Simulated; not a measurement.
# ZnGaAsSe (zincblende [110] superlattice) (Pmn2_1): band gap by G0W0 on LDA

Wanted: the gap of ZnGaAsSe (zincblende [110] superlattice) (Pmn2_1) with a many-body correction, and the time that it takes.

Program: an electronic-structure code. Level of theory: LDA, then G0W0 on it, plane waves, PAW. Results are calculated unless marked as measured.

The structure was built from a prototype and need not be the compound's stable phase.

## (1) The structure

Symmetry: Pmn2_1, No. 31, orthorhombic system. The conventional cell has a = 3.947 Å, b = 7.913 Å, c = 5.587 Å, α = 90.00°, β = 90.00°, γ = 90.00°. Nearest to Zn lie 1 As at 2.39 Å and 3 Se at 2.43 Å. Se has 3 Zn at 2.43 Å and 1 Ga at 2.46 Å nearest. Nearest to Ga lie 3 As at 2.41 Å and 1 Se at 2.46 Å. Nearest to As lie 1 Zn at 2.39 Å and 3 Ga at 2.41 Å. It derives from ZnSe. Farther neighbours and most contacts between anions are not listed.

The structure was relaxed with LDA. The runs that relaxed it are not among those shown.

The logs state that the PAW files were generated under PBE.

## (2) Bands along the symmetry lines

Levels along a band path and on the mesh show where this functional puts the band edges.

This step: DFT, LDA, plane waves, PAW; PAW set soft_1.

Input file input.yaml:

```yaml
crystal:
  lattice:
    - [3.9474902952, 0.0, 0.0]
    - [0.0, 5.5868517694, -4.51859e-05]
    - [0.0, -6.39026e-05, 7.9126619989]
  atoms:
    - { symbol: Zn, position: [0.0, 0.0023672266, 0.1195904143] }
    - { symbol: Se, position: [0.5, 0.2571568291, 0.1268947761] }
    - { symbol: Zn, position: [0.5, 0.502451276, 0.3810019421] }
    - { symbol: Se, position: [0.0, 0.7571750572, 0.3737341207] }
    - { symbol: Ga, position: [0.0, -0.0029357275, 0.6338802184] }
    - { symbol: As, position: [0.5, 0.243410186, 0.6207921976] }
    - { symbol: Ga, position: [0.5, 0.497005228, 0.8667685956] }
    - { symbol: As, position: [0.0, 0.7433699246, 0.87979328] }
kpoints:
  mp_grid: { grid: [6, 4, 4] }
  band_path:
    path:
      - [0.0, 0.0, 0.0]
      - [-0.5, 0.0, 0.0]
      - [-0.5, 0.0, 0.5]
      - [0.0, 0.0, 0.5]
      - [0.0, 0.0, 0.0]
      - [0.0, -0.5, 0.5]
      - [-0.5, -0.5, 0.5]
      - [-0.5, 0.0, 0.0]
      - [-0.5, -0.5, 0.0]
      - [0.0, -0.5, 0.0]
      - [0.0, 0.0, 0.0]
    npoints: 10
hamiltonian:
  xc: lda
  pseudopotentials: { kind: paw, paw: { folder: soft_1 }, xc_functional: pbe }
scf:
  occupations: { method: fermi_dirac, width: 0.02 }
  n_extra_bands: 6
output:
  eigenvalues: true
  write_density: true
  write_potential: true
  elf: true
  volumetric_format: npy
```

On the command line:

```console
dft run input.yaml --threads 4 --pin off --max-ram 17510MiB --backend cpu --events-out ev --progress --plain --runs-dir out
```

Numbers of over 12 decimals in the logs are rounded to 6 here.

Log:

```text
scf.n_extra_bands = 6 over 56 filled bands (N_el = 112.0): the run solves 62 bands
Engine: dft, aarch64-unknown-linux-gnu
Pseudopotentials: kind: paw
Pseudopotential: Zn, paw, valence charge 12, recommended cutoff 420 eV (normal), soft_1/Zn.paw
Pseudopotential: Se, paw, valence charge 16, recommended cutoff 420 eV (normal), soft_1/Se.paw
Pseudopotential: Ga, paw, valence charge 13, recommended cutoff 420 eV (normal), soft_1/Ga.paw
Pseudopotential: As, paw, valence charge 15, recommended cutoff 420 eV (normal), soft_1/As.paw
Functional definition: SPW92
  exchange = slater_x
  correlation = pw_c
Crystal: 8 atoms, lattice volume = 174.506 Å³
Basis set: ecut = 420 eV, 3409 PW (Γ)
Bands: 62, of which v1, the nominal top of the filled ones, is band 56 counted from 1 (55 counted from 0)
Symmetry: 2 space group operations
Space group: Pm (ITA 6), of the structure as read, at distance tolerance 5.6e-5 Å
k-points: 40 of 96 (time reversal used)
Non-local potential: Zn, projectors of the file, l = 0: 2, l = 1: 2, l = 2: 3, l = 3: 1
Non-local potential: Se, projectors of the file, l = 0: 2, l = 1: 2, l = 2: 3, l = 3: 1
Non-local potential: Ga, projectors of the file, l = 0: 2, l = 1: 2, l = 2: 3, l = 3: 1
Non-local potential: As, projectors of the file, l = 0: 2, l = 1: 2, l = 2: 3, l = 3: 1
PAW form: soft (Blöchl's): semilocal exchange-correlation on the pseudo side does not see the compensation charge
PAW frozen core: Zn, regenerated for the run's functional, and the local potential with it (the file was generated under x = pbe(κ = 0.804, μ = 0.219515), c = pbe(β = 0.066725))
PAW frozen core: Se, regenerated for the run's functional, and the local potential with it (the file was generated under x = pbe(κ = 0.804, μ = 0.219515), c = pbe(β = 0.066725))
PAW frozen core: Ga, regenerated for the run's functional, and the local potential with it (the file was generated under x = pbe(κ = 0.804, μ = 0.219515), c = pbe(β = 0.066725))
PAW frozen core: As, regenerated for the run's functional, and the local potential with it (the file was generated under x = pbe(κ = 0.804, μ = 0.219515), c = pbe(β = 0.066725))
PAW one-centre angular grid: Zn, 590 points (default); XC on 64 Gauss nodes
PAW one-centre angular grid: Se, 590 points (default); XC on 64 Gauss nodes
PAW one-centre angular grid: Ga, 590 points (default); XC on 64 Gauss nodes
PAW one-centre angular grid: As, 590 points (default); XC on 64 Gauss nodes
Initial density: superposition of atomic densities (chi_scale 0.1, normalization cell, long waves kept (reshape's long-wave potential 0.28 eV rms))
Initial wavefunctions: pseudopotential atomic-orbital guess
Functional: x = slater, c = lda
SCF iter   1: F=—  HF=-34226.879380 eV  |F-HF|=—  |Δ(HF+E_count)|=         —  Δρ=5.37e-2  dr2=1.01e1  ethr=3.10e-3  ⟨swp⟩=6.1  Hψ=9878  notcnv=0
preconditioner: auto → Resta (q_TF=auto, 2.534 Å⁻¹)  ε∞=4.8  [insulator: Δε(μ)=0.246 eV  Ē_g=12.161 eV  σ=0.020 eV  W_gap=1.00  n_scr=52 (ndim 8)  ℏωp=23.9 eV  f_vac=0.013  D(μ)=0.01/eV (n_scr^D=0)  ε∞_Penn≈4.8]
SCF iter   2: F=—  HF=-34224.710044 eV  |F-HF|=—  |Δ(HF+E_count)|=    2.17e0  Δρ=2.30e-2  dr2=1.50e0  ethr=3.10e-3  ⟨swp⟩=3.0  Hψ=4199  notcnv=0  defer=67
SCF iter   3: F=—  HF=-34224.249823 eV  |F-HF|=—  |Δ(HF+E_count)|=   4.60e-1  Δρ=1.25e-2  dr2=2.38e-1  ethr=1.33e-3  ⟨swp⟩=3.2  Hψ=5451  notcnv=0  defer=69
SCF iter   4: F=—  HF=-34224.161920 eV  |F-HF|=—  |Δ(HF+E_count)|=   8.79e-2  Δρ=5.25e-3  dr2=4.06e-2  ethr=2.12e-4  ⟨swp⟩=3.1  Hψ=4215  notcnv=0  defer=69
SCF iter   5: F=—  HF=-34224.154820 eV  |F-HF|=—  |Δ(HF+E_count)|=   7.10e-3  Δρ=1.74e-3  dr2=6.02e-3  ethr=3.63e-5  ⟨swp⟩=2.9  Hψ=4116  notcnv=0  defer=71
SCF iter   6: F=—  HF=-34224.153434 eV  |F-HF|=—  |Δ(HF+E_count)|=   1.39e-3  Δρ=7.10e-4  dr2=8.48e-4  ethr=5.37e-6  ⟨swp⟩=2.0  Hψ=4779  notcnv=0  defer=71
SCF iter   7: F=—  HF=-34224.153472 eV  |F-HF|=—  |Δ(HF+E_count)|=   3.78e-5  Δρ=3.87e-4  dr2=2.03e-4  ethr=7.57e-7  ⟨swp⟩=2.0  Hψ=3849  notcnv=0  defer=71
SCF iter   8: F=—  HF=-34224.153436 eV  |F-HF|=—  |Δ(HF+E_count)|=   3.63e-5  Δρ=1.31e-4  dr2=2.74e-5  ethr=1.81e-7  ⟨swp⟩=2.0  Hψ=3849  notcnv=0  defer=71
SCF iter   9: F=—  HF=-34224.153442 eV  |F-HF|=—  |Δ(HF+E_count)|=   6.02e-6  Δρ=2.67e-5  dr2=1.37e-6  ethr=2.45e-8  ⟨swp⟩=2.0  Hψ=4208  notcnv=0  defer=71
SCF iter  10: F=—  HF=-34224.153442 eV  |F-HF|=—  |Δ(HF+E_count)|=   2.55e-7  Δρ=1.49e-5  dr2=2.28e-7  ethr=1.22e-9  ⟨swp⟩=2.0  Hψ=4249  notcnv=0  defer=71
SCF iter  11: F=-34224.153442 eV  HF=-34224.153442 eV  |F-HF|=3.91e-8  |Δ(HF+E_count)|=   4.42e-8  Δρ=6.86e-6  dr2=5.84e-8  ethr=8.93e-11  ⟨swp⟩=11.1  Hψ=10049  notcnv=0
SCF 1 converged in 11 iterations: F = -34224.153442 eV  dr2 = 5.84e-8
  greatest PAW one-centre occupation: 1.000 electrons in one spin orbital (limit 2), on the Se atom at site 3 (counted from 0), in its partial waves of l = 2
NSCF: frozen V_eff on 101 k-points
SCF converged after 11 iterations
Free energy (F): -34224.153442 eV
Harris-Foulkes:  -34224.153442 eV  (|F-HF|=3.91e-8)
Internal energy: -34224.153442 eV  (E = F + TS)
E sigma→0 (E₀):  -34224.153442 eV
Fermi energy:    7.952281 eV
--- Per-component energies (eV) ---
  E_band       = -1416.904846
  E_kinetic    = 943.955752
  E_local      = -16798.233492  (includes V_loc(G=0)·N_el)
  E_nonlocal   = -19.590199
  E_hartree    = 8647.005774
  E_xc         = -593.999777
  E_vxc        = -548.336085  (∫ρ·V_xc dr)
  E_paw        = -15436.896931  (= ΣΔE_a)
  E_vpaw       = -2288.711124  (= ΣTr[D̂ρ^β])
  E_aug_tail   = -0.001632  (compensation charges beyond the density's cutoff)
  E_ewald      = -10981.549364
  E_core_change = 15.156428  (= ΣΔE_core)
  E_smearing   = -0.000000  (= −TS)
  E_closure    = 0.000000  (closes the sum)
  Σ components = -34224.153442   (vs F -34224.153442, Δ=0.00e0)
--- Band table (eV; the first three rows and the last of 40) ---
  k-point 0: bands = [... 52 lower, 6.3399, 7.4253, 7.4396, 7.5514, 8.3428, 9.3641, 9.7294, 10.7707, ... 2 higher]
  k-point 1: bands = [... 52 lower, 6.2072, 6.7078, 7.0973, 7.5277, 9.3345, 9.5787, 10.4421, 10.5888, ... 2 higher]
  k-point 2: bands = [... 52 lower, 5.9945, 6.4425, 6.9004, 7.4950, 9.7093, 9.9622, 10.3892, 10.4712, ... 2 higher]
  k-point 39: bands = [... 52 lower, 5.4308, 5.4309, 5.8457, 5.8461, 10.7403, 10.7405, 11.4071, 11.4071, ... 2 higher]
```

Wall time 36 s (4 threads of Arm Neoverse V1, shared host); peak memory 1.1 GiB; 2.4 min of CPU time.

This step gave:

```
filled bands         : 56
gap                  : 0.7914 eV
valence top at       : Γ
conduction bottom at : Γ
least direct gap     : 0.7914 eV
```

Over mesh and path the gap is 0.791 eV, direct, at k = Γ.

The electronic bands at the labelled points (eV, zero at the top of the highest nominally filled band):

```tsv
point	band 53	band 54	band 55	band 56	band 57	band 58	band 59	band 60
Γ	-1.21	-0.13	-0.11	0.00	0.79	1.81	2.18	3.22
halfway	-2.45	-2.04	-1.24	-0.32	2.35	2.42	3.15	3.16
Z	-2.65	-2.64	-1.09	-1.09	1.82	1.82	2.18	2.18
halfway	-2.67	-2.67	-1.57	-1.57	2.13	2.13	2.58	2.58
D	-2.61	-2.61	-2.04	-2.04	2.88	2.88	3.04	3.04
halfway	-1.97	-1.78	-1.49	-1.38	2.45	2.79	3.51	3.54
B	-1.56	-1.11	-0.65	-0.06	2.16	2.41	2.84	2.92
halfway	-1.34	-0.84	-0.45	-0.02	1.78	2.03	2.89	3.04
Γ	-1.21	-0.13	-0.11	0.00	0.79	1.81	2.18	3.22
halfway	-1.37	-1.01	-0.49	-0.49	1.93	2.17	2.48	2.97
A	-1.27	-1.27	-1.16	-1.16	2.27	2.27	2.99	2.99
halfway	-1.48	-1.48	-0.97	-0.97	3.01	3.01	3.48	3.48
E	-2.12	-2.12	-1.71	-1.71	3.19	3.19	3.86	3.86
halfway	-2.29	-2.22	-1.55	-1.51	2.53	2.55	2.85	2.97
Z	-2.65	-2.64	-1.09	-1.09	1.82	1.82	2.18	2.18
halfway	-2.16	-2.16	-1.12	-1.12	2.38	2.38	2.91	2.91
C2	-1.17	-1.17	-1.11	-1.11	1.53	1.53	4.69	4.69
halfway	-1.64	-1.64	-1.18	-1.18	2.51	2.51	3.56	3.56
Y2	-1.05	-1.05	-0.91	-0.91	1.38	1.38	2.81	2.81
halfway	-1.40	-1.17	-0.60	-0.51	1.83	2.25	2.57	2.68
Γ	-1.21	-0.13	-0.11	0.00	0.79	1.81	2.18	3.22
```

ELF in the cb plane at fractional x = 0.000, with atoms of Zn and Se and Ga and As within 0.2 Å of it. It is the smooth field of the valence electrons, not physical close to the nuclei.

Ten even steps from '_' (0.00) to '@' (0.80), each cell a mean:
```
::______..::##@@@@@@##==::____..==##%%%%%%**
++::....::++@@@@%%@@@@##--::::--**@@%%##%%@@
%%==::::--%%@@**--**@@@@++----++%%%%++::==%%
%%**--::==%%@@==..==%%@@++----**%%##::..::**
##++::..--##%%**++##@@%%==..::==####==::--##
**--____::**%%@@@@@@%%**::____::++####**####
--..______--**%%%%%%**--______..--**######**
..__________::======::__________..--==++++--
________________....________________......__
____________________________________________
__........______________..::::..____________
....::::....__________..::------::__________
::::....::::..______..::--------::..______..
::..____..::::::....::::::....::--::::..::::
::________::--++++++==--..__....--====++++--
```
Columns run along c (7.9 Å), rows up along b (5.6 Å). Atoms in or near the plane, at fractional coordinates: Zn at (0.12, 0.00), Se at (0.37, 0.76), Ga at (0.63, 0.00), As at (0.88, 0.74).

Electrostatic potential energy in the cb plane at fractional x = 0.000, with atoms of Zn and Se and Ga and As within 0.2 Å of it. With pseudopotentials it is smooth inside the atoms' cores, unlike the true potential.

Ten even steps from '_' (-32 eV) to '@' (24 eV), each cell a mean:
```
==________++**********++**@@@@%%++**********
**--....==**++==----++**++****++++++======++
************--++##++--****++++****==++%%**==
++########**--##@@##--**########**==##@@@@==
**########**====**====**########**==**%%##==
############++======++############++======++
##############******################******##
############################################
############################################
############################################
############################################
####****##################****##############
**++----++##############**++++++**##########
++..____..**##########**++%%%%**++##########
--________++##########++##@@@@@@++**########
```
Columns run along c (7.9 Å; values clipped at the 3rd and 97th percentile), rows up along b (5.6 Å). Atoms in or near the plane, at fractional coordinates: Zn at (0.12, 0.00), Se at (0.37, 0.76), Ga at (0.63, 0.00), As at (0.88, 0.74).

## (3) G0W0 on the 4×4×2 mesh

G0W0 replaces the xc potential by a self-energy built once from the orbitals of the start. Levels are corrected in the window of bands that the input names, at points of the mesh.

This step: G0W0 on LDA, plane waves, PAW; PAW set soft_1.

input.yaml, the sections that differ from step 2:

```yaml
kpoints:
  mp_grid: { grid: [4, 4, 2] }
scf:
  occupations: { method: fixed }
gw:
  n_empty_bands: 338
  ecut_chi: 90.0
  qp_bands: [v2, c2]
  qp_kpoints: band_edges
  screening: { model: contour_deformation }
# crystal, hamiltonian: as in step 2
# output: removed
```

Log:

```text
[...]
Crystal: 8 atoms, lattice volume = 174.506 Å³
Basis set: ecut = 420 eV, 3409 PW (Γ)
Bands: 68, of which v1, the nominal top of the filled ones, is band 56 counted from 1 (55 counted from 0)
Symmetry: 2 space group operations
[...]
k-points: 18 of 32 (time reversal used)
[...]
SCF iter   1: F=—  HF=-34226.708982 eV  |F-HF|=—  |Δ(HF+E_count)|=         —  Δρ=5.40e-2  dr2=1.00e1  ethr=3.10e-3  ⟨swp⟩=4.0  Hψ=4157  notcnv=0  defer=174
[...]
SCF iter  11: F=-34223.980125 eV  HF=-34223.980125 eV  |F-HF|=2.23e-8  |Δ(HF+E_count)|=   3.20e-8  Δρ=5.99e-6  dr2=4.04e-8  ethr=8.93e-11  ⟨swp⟩=10.9  Hψ=5586  notcnv=0
SCF 1 converged in 11 iterations: F = -34223.980125 eV  dr2 = 4.04e-8
[...]
NSCF: frozen V_eff on 18 k-points
G₀W₀ screening: q 1/18
[... further progress lines ...]
SCF converged after 11 iterations
Free energy (F): -34223.980125 eV
[...]
Internal energy: -34223.980125 eV  (E = F + TS)
E sigma→0 (E₀):  -34223.980125 eV
Fermi energy:    7.568811 eV
[...]
--- Band table (eV; the first three rows and the last of 18) ---
  k-point 0: bands = [... 52 lower, 6.3539, 7.4360, 7.4556, 7.5688, 8.3499, 9.3652, 9.7341, 10.7752, ... 8 higher]
  k-point 1: bands = [... 52 lower, 6.0020, 6.4523, 6.9131, 7.5131, 9.7137, 9.9710, 10.3910, 10.4781, ... 8 higher]
  k-point 2: bands = [... 52 lower, 6.1630, 6.3967, 6.9629, 7.0555, 9.3810, 9.8049, 10.1249, 10.2360, ... 8 higher]
  k-point 17: bands = [... 52 lower, 5.4395, 5.4396, 5.8565, 5.8569, 10.7500, 10.7502, 11.4121, 11.4121, ... 8 higher]
--- G₀W₀: contour deformation, 7 samples at zero and on the imaginary axis and 1 off it, 32 q-points, 338 empty bands' worth ---
  eigenvalues of the whole cell's RPA ε∞ on this k-mesh (on a slab, of 1 + 4πα/V) = 19.1258, 22.0897, 26.9411; static W/v taken at q = 0 is 0.042518
  gw.qp_kpoints: band_edges: 9 of 18 stored k-points solved, in 1 pass; an edge of the gap read off the rows below is read off those points alone
    valence top: of the k-points left out ik 2 came nearest to being solved in a further pass, in band 56 (counted from 1, as in the quasiparticle table): it holds the edge there only if its correction is more favourable than any solved in that band by at least 0.500 eV; those differ by 0.090 eV
    conduction bottom: of the k-points left out ik 2 came nearest to being solved in a further pass, in band 57 (counted from 1, as in the quasiparticle table): it holds the edge there only if its correction is more favourable than any solved in that band by at least 0.552 eV; those differ by 0.479 eV
  `?` marks the rows in doubt; gw_qp.tsv's column doubts and the gw_qp event give each row's grounds
    ik  band        ε_KS         Σx   Σc(E_QP)       V_xc       Z   E_QP_lin       E_QP  E_QP is
     0    55      7.4556   -19.2104     1.7099   -17.2578  0.7537     7.2107     7.2129  root
     0    56      7.5688   -18.5428     1.5349   -16.7877  0.7551     7.3469     7.3486  root
     0    57      8.3499   -11.0186    -3.8491   -15.6287  0.7713     9.1939     9.1110  root ?
     0    58      9.3652    -7.2244    -3.8115   -11.3222  0.7745     9.6549     9.6515  root
     1    55      6.9131   -20.4114     2.1434   -17.9614  0.7495     6.6026     6.6066  root
     1    56      7.5131   -17.7859     1.4336   -16.1456  0.7550     7.3049     7.3065  root
     1    57      9.7137    -7.9138    -3.9624   -12.2601  0.7677    10.1043    10.0975  root
     1    58      9.9710   -10.6235    -4.0089   -15.2901  0.7597    10.6618    10.6287  root
     3    55      6.9276   -17.9995     1.5644   -16.2087  0.7526     6.6993     6.7012  root
     3    56      7.1107   -17.2843     1.5133   -15.5475  0.7522     6.8854     6.8873  root
     3    57      9.4018   -10.0160    -3.9258   -14.5941  0.7662    10.0855    10.0541  root
     3    58      9.4890    -9.1559    -3.9643   -13.7174  0.7687    10.1090    10.0863  root
     4    55      6.6562   -17.7284     1.7552   -15.7076  0.7488     6.3878     6.3906  root
     4    56      6.6565   -17.7276     1.7551   -15.7069  0.7488     6.3881     6.3909  root
     4    57      8.9396    -9.4926    -3.7974   -13.8705  0.7703     9.5405     9.5201  root
     4    58      8.9403    -9.4916    -3.7976   -13.8697  0.7703     9.5412     9.5208  root
     6    55      6.3216   -17.6715     1.7631   -15.6457  0.7470     6.0560     6.0589  root
     6    56      7.2490   -18.7985     1.7413   -16.8074  0.7523     6.9968     6.9992  root
     6    57      9.9052    -8.0075    -3.9452   -12.3410  0.7682    10.3005    10.2934  root
     6    58      9.9770   -10.1791    -4.0155   -14.8276  0.7604    10.6384    10.6099  root
    11    55      6.5943   -17.6076     1.7168   -15.6299  0.7490     6.3307     6.3334  root
    11    56      6.5946   -17.6062     1.7165   -15.6289  0.7490     6.3311     6.3338  root
    11    57     10.5726    -9.3529    -4.1372   -14.0612  0.7602    11.1640    11.1437  root
    11    58     10.5731    -9.3517    -4.1373   -14.0599  0.7602    11.1645    11.1441  root
    12    55      6.4730   -18.0176     1.9526   -15.7751  0.7453     6.1796     6.1832  root
    12    56      6.4730   -18.0176     1.9526   -15.7751  0.7453     6.1796     6.1832  root
    12    57      9.3713    -7.3633    -3.7186   -11.3644  0.7764     9.6569     9.6537  root
    12    58      9.3714    -7.3638    -3.7187   -11.3650  0.7764     9.6571     9.6539  root
    15    55      5.6714   -16.9264     1.9867   -14.6431  0.7389     5.3709     5.3749  root
    15    56      5.6716   -16.9250     1.9863   -14.6423  0.7389     5.3712     5.3752  root
    15    57     10.1566    -8.8175    -3.8848   -13.1398  0.7672    10.6034    10.5940  root
    15    58     10.1566    -8.8175    -3.8848   -13.1398  0.7672    10.6034    10.5940  root
    16    55      6.4518   -18.1177     1.9434   -15.8931  0.7460     6.1673     6.1705  root
    16    56      6.4521   -18.1179     1.9433   -15.8934  0.7460     6.1676     6.1709  root
    16    57      9.0873    -9.6439    -3.8671   -14.1275  0.7699     9.7290     9.7039  root
    16    58      9.0873    -9.6439    -3.8671   -14.1275  0.7699     9.7290     9.7039  root
```

Elapsed: 8.3 min, on 4 threads; peak memory 2.7 GiB; 31 min of CPU time.

Numbers from this step:

| Property | Result |
| --- | --- |
| bands summed | 394 |
| RPA ε∞ on this mesh (eigenvalues) | 19.13, 22.09, 26.94 |
| plane waves in the screening matrix | 335 |
| q-points in the mesh | 32 |
| G0W0 gap over the corrected points | 1.762 eV |
| k of the valence top | 0, 0, 0 |
| k of the conduction bottom | 0, 0, 0 |
| starting gap on the mesh | 0.7811 eV |
| Z at the valence top | 0.7551 |
| Z at the conduction bottom | 0.7713 |
| least direct G0W0 gap over the corrected points | 1.762 eV |

Over 9 of 18 irreducible mesh points the G0W0 gap is 1.762 eV, direct, at k = Γ. The LDA gap of this run on the mesh is 0.781 eV. The two states that bound the G0W0 gap lie that far apart at the start, so the correction of the gap is 1.762 − 0.781 = +0.981 eV. The start of this run differs from the step before in mesh (6×4×4 and 4×4×2). The program marks 1 of the 36 corrected levels as in doubt (Σc rises), among them the conduction bottom.

Labels follow the order of the start: v1 is the top filled band, c1 the lowest empty one; levels that stay degenerate share a row, the window can cut a multiplet, doubted levels are not marked in this list, bands outside the window were not corrected, and the list may be a part of the corrected levels. Levels before and after the correction, in eV, zero at the valence-band top of each column:

```tsv
	conduction bottom	valence top
Kohn-Sham	0.78	0.00
G0W0	1.76	0.00
```

```tsv
	level	occupation	energy (eV)
Kohn-Sham	Γ v2	2	-0.113
Kohn-Sham	Γ v1	2	0.000
Kohn-Sham	Γ c1	0	0.781
Kohn-Sham	Γ c2	0	1.796
G0W0	Γ v2	2	-0.136
G0W0	Γ v1	2	0.000
G0W0	Γ c1	0	1.762
G0W0	Γ c2	0	2.303
```

The parts of the quasiparticle energy for the two states that bound the G0W0 gap, in eV on the run's own scale (QP = start + Σx + Σc − Vxc, with Σc at the quasiparticle energy):

```tsv
edge	k	band	start	Σx	Σc	Vxc	Z	QP
valence top	Γ	56	7.569	−18.543	1.535	−16.788	0.755	7.349
conduction bottom	Γ	57	8.350	−11.019	−3.849	−15.629	0.771	9.111
```

(Part 1 of 2 ends here.)

[Paths, hosts, dates, memory and timing lines, banners, echoed tables and standing remarks are left out of the program output.]

[Logs are printed without paths, hosts, clocks, repeated set-up lines and the standing remarks that a program may print on its own settings, such as how far it seeks lower states.]

[Runs of the session that timed out or met a known fault of the program may be left out.]

[Cells called generated may have been cut or substituted from an entry of the Crystallography Open Database or the Materials Project.]

[Hosts, paths, dates, database ids (printed as entryN), source tags and the programs' standing remarks are cut or masked in the printed files.]

[Where an RPA ε∞ is given, it is that of the G0W0 mesh and is not shown converged in it. Names of k-points follow the symmetry that the program found, which can be lower than the space group named. Band edges on a path are those of the sampled points; other points can move an edge, and change direct to indirect where valleys lie close.]

[Hybrid gaps are those of their k-mesh and are not shown converged in it.]
